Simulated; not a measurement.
**A hypothetical structure for LaBe2**

It takes space group P6/mmm (No. 191, hexagonal). The conventional cell has a = 4.263 Å, b = 4.263 Å, c = 3.696 Å, α = 90.00°, β = 90.00°, γ = 120.00°. Nearest to La lie 12 Be at 3.08 Å. Be has 3 Be at 2.46 Å and 6 La at 3.08 Å nearest. Farther neighbours are not listed.

| Item | Value |
| --- | --- |
| method | DFT, r2SCAN, plane-wave PAW, files of the set soft_1, scalar-relativistic, no spin, cell and ions relaxed at zero pressure; PAW set soft_1 (and 1 further level or step) |
| program | unnamed code |
| settings of one run | cutoff 500 eV, 8×8×7 k-mesh, Fermi-Dirac occupations, smearing width 0.05 eV, PAW set soft 1 |
| cost | 2 runs, 9.8 s in all on 4 threads of Arm Neoverse V2, shared host (the runs of this entry) |
| notes | Bands cross the Fermi level, so it is a metal or semimetal at this level. The electron count is odd, which forces that without spin polarisation or a larger cell. Spin-orbit coupling is left out, which can matter for elements this heavy. |
| space group, relaxed | P6/mmm |
| conventional cell | a = 4.263, b = 4.263, c = 3.696 Å; α = 90.0°, β = 90.0°, γ = 120.0° |
| volume per atom | 19.39 Å³ (guess 18.29) |

LaBe2 relaxes to P6/mmm with a = 4.263, b = 4.263 and c = 3.696 Å. The guessed volume was 6 % too small.

[Hosts, paths, dates, database ids (printed as entryN), source tags and the programs' standing remarks are cut or masked in the printed files.]
